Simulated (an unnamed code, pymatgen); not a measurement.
## From a powder pattern to the unit cell

A single-phase powder gives the lines below with neutrons of λ = 1.622 Å. It contains La, Sc and Si. Its calculated density is 4.16 g/cm³.

The pattern is calculated, not measured: kinematic powder neutron diffraction, constant wavelength, bound coherent scattering lengths of natural elements, Lorentz factor 1/(sin² θ cos θ), nuclear scattering alone (pymatgen; isotropic B of 1.04 Å² (La), 1.68 Å² (Sc) and 1.99 Å² (Si)). Listed are lines of intensity 2 or more between 5° and 100°, the first 20.

```tsv
2θ (°)	I
15.667	20.1
30.410	3.3
31.636	16.1
32.046	12.5
34.384	100.0
43.543	42.3
44.453	25.4
45.652	12.4
46.552	8.3
48.269	4.7
54.813	21.1
55.077	8.4
58.125	20.6
61.569	2.3
63.275	19.5
64.921	12.1
65.635	3.9
66.073	7.3
67.015	9.2
72.476	12.2
```

Q: What are the crystal system, the lattice parameters and the possible space groups?

The lines index on tetragonal axes, where 1/d² = (h² + k²)/a² + l²/c². Least squares over the listed lines gives 1/a² = 0.052292 and 1/c² = 0.007061 Å⁻².

```
2θ (°)  1/d² obs  hkl  1/d² calc
15.667   0.02824  002    0.02824
30.410   0.10458  110    0.10458
31.636   0.11297  004    0.11297
32.046   0.11584  103    0.11584
34.384   0.13283  112    0.13283
43.543   0.20916  200    0.20917
44.453   0.21755  114    0.21755
45.652   0.22881  105    0.22881
46.552   0.23741  202    0.23741
48.269   0.25419  006    0.25418
54.813   0.32214  204    0.32214
55.077   0.32500  213    0.32500
58.125   0.35876  116    0.35877
61.569   0.39827  107    0.39826
63.275   0.41833  220    0.41833
64.921   0.43798  215    0.43798
65.635   0.44658  222    0.44658
66.073   0.45188  008    0.45188
67.015   0.46335  206    0.46335
72.476   0.53130  224    0.53130
```

Cell: a = 4.3730 Å, c = 11.9008 Å; volume 227.6 Å³.

All indices obey h+k+l=2n, so the lattice is body-centred (I). The space group sets no further condition on zones or rows. Absences alone leave I4, I-4, I4/m, I422, I4mm, I-4m2, I-42m and I4/mmm; intensities must choose among them.

The cell's mass is ρV/1.6605 = 570 u, which 2 × LaSc2Si2 (284.99 u each) matches.

Structure used (LaSc2Si2, I4/mmm (no. 139)):

```csv
site,atom,x,y,z
2a,La,0,0,0
4d,Sc,0,1/2,1/4
4e,Si,0,0,0.3959
```

A made-up structure: cell and coordinates come from a r2SCAN relaxation of a made-up starting structure.

What the underlying runs cost (LaSc2Si2), all on 4 threads of Arm Neoverse V1, shared host:

| program | run | level | atoms | k-mesh | cutoff | wall time |
| --- | --- | --- | --- | --- | --- | --- |
| pymatgen | neutron powder pattern | – | – | – | – | 1.6 s |
| unnamed code | cell relaxation | r2SCAN | 5 | 9×9×9 | 500 eV | 55 s |

[Logs are printed without paths, hosts, clocks, repeated set-up lines and the standing remarks that a program may print on its own settings, such as how far it seeks lower states.]

[A formula made up here can match a known compound.]
